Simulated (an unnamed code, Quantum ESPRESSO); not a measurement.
# How dense a k mesh does a surface level need? 12 sheets

At which mesh does the vacuum level stand still, and does the error fall steadily on the way?

How it was computed: Quantum ESPRESSO 7.5, PBE; structures as built, not relaxed; open boundaries by ESM (bc1). The level is the vacuum level over the Fermi level, or over the highest filled level of the mesh where there is a gap. The pseudopotential set stands with each system; sheets are single layers. Six meshes, from a spacing of 0.10 to 0.6 Å⁻¹ (2π included); Fermi-Dirac smearing of 0.004 Ry for sheets. A mesh counts as settled if it and all finer ones stay within 20 meV of the finest.

Results:

| system | zero | finest mesh | coarsest settled mesh | its spacing (1/Å) | largest error (meV) | CPU time over the finest's |
| --- | --- | --- | --- | --- | --- | --- |
| 1T-CaI2 [GBRV] | valence top | 16×16×1 | 3×3×1 | 0.53 | 19 | 0.18 |
| 1T-CdBr2 [SG15] | valence top | 18×18×1 | 7×7×1 | 0.25 | 35 | 0.21 |
| 1T-CdCl2 [GBRV] | valence top | 19×19×1 | 7×7×1 | 0.27 | 41 | 0.28 |
| 1T-CdI2 [SSSP] | valence top | 17×17×1 | 9×9×1 | 0.19 | 59 | 0.54 |
| 1T-GeI2 [GBRV] | valence top | 17×17×1 | 12×12×1 | 0.14 | 423 | 0.68 |
| 1T-HfO2 [GBRV] | valence top | 23×23×1 | 4×4×1 | 0.56 | 14 | 0.23 |
| 1T-MgF2 [GBRV] | valence top | 24×24×1 | 4×4×1 | 0.59 | 7 | 0.13 |
| 1T-NiS2 [SSSP] | valence top | 22×22×1 | 16×16×1 | 0.14 | 182 | 0.62 |
| 1T-PdTe2 [GBRV] | valence top | 19×19×1 | 10×10×1 | 0.18 | 56 | 0.55 |
| 1T-SiS2 [GBRV] | valence top | 22×22×1 | 11×11×1 | 0.20 | 209 | 0.39 |
| 1T-SnS2 [PseudoDojo] | valence top | 20×20×1 | 10×10×1 | 0.20 | 167 | 0.35 |
| 1T-TiTe2 [GBRV] | Fermi level | 20×20×1 | 14×14×1 | 0.14 | 173 | 0.51 |

What this shows: Where a coarser mesh serves, its spacing runs from 0.14 (1T-NiS2 [SSSP]) to 0.59 1/Å (1T-MgF2 [GBRV]). In 8 of 12 series a coarser mesh lands nearer the finest than a finer one did, so a single pair of meshes can mislead.

What the numbers leave out: One smearing a system; for metals a wider one would smooth the series. With a gap, the level hangs on whether the mesh holds the k-point of the valence top. Where that is K, only meshes divisible by three do: the finest mesh may miss it too, and a coarser multiple of three would serve better than the table suggests. CPU times come from shared hosts of several kinds and are rough. Magnetic sheets, graphene and its kin, series that mix a Fermi level with a valence top, and 2H sheets in mesh series are left out of these tables, since their level hangs on where the mesh or the smearing puts the zero.

Measured cost of this study's runs, whether or not they are used above (Quantum ESPRESSO's pw.x, SCF, PBE, 3 atoms), on shared hosts:

| formula | k-mesh | cutoff | hardware | runs | wall time |
| --- | --- | --- | --- | --- | --- |
| CaI2 | 3×3×1 to 16×16×1 | 40 Ry | 4 MPI ranks of AMD EPYC 7R43 (Zen 3) | 6 | 20 s to 1.8 min each |
| CdBr2 | 3×3×1 to 18×18×1 | 60 Ry | 4 MPI ranks of Intel Xeon Platinum 8488C (Sapphire Rapids) | 6 | 15 s to 2.9 min each |
| CdCl2 | 4×4×1 to 19×19×1 | 40 Ry | 4 MPI ranks of Arm Neoverse V1 | 6 | 13 to 75 s each |
| CdI2 | 3×3×1 to 17×17×1 | 45 Ry | 4 MPI ranks of Arm Neoverse V2 | 6 | 17 to 73 s each |
| GeI2 | 3×3×1 to 17×17×1 | 40 Ry | 4 MPI ranks of Arm Neoverse V2 | 6 | 11 to 54 s each |
| HfO2 | 4×4×1 to 23×23×1 | 40 Ry | 4 MPI ranks of Arm Neoverse V2 | 6 | 11 to 47 s each |
| MgF2 | 4×4×1 to 24×24×1 | 40 Ry | 4 MPI ranks of Arm Neoverse N1 | 6 | 10 to 77 s each |
| NiS2 | 4×4×1 to 22×22×1 | 45 Ry | 4 MPI ranks of Arm Neoverse V1 | 6 | 21 s to 2.3 min each |
| Te2Pd | 4×4×1 to 19×19×1 | 40 Ry | 4 MPI ranks of Arm Neoverse N1 | 6 | 23 s to 2 min each |
| SiS2 | 4×4×1 to 22×22×1 | 40 Ry | 4 MPI ranks of Intel Xeon 6975P-C (Granite Rapids) | 6 | 7.1 to 29 s each |
| SnS2 | 4×4×1 to 20×20×1 | 64 Ry | 4 MPI ranks of Arm Neoverse V1 | 6 | 13 s to 2.5 min each |
| TiTe2 | 4×4×1 to 20×20×1 | 40 Ry | 4 MPI ranks of AMD EPYC 7R43 (Zen 3) | 6 | 18 s to 2.5 min each |
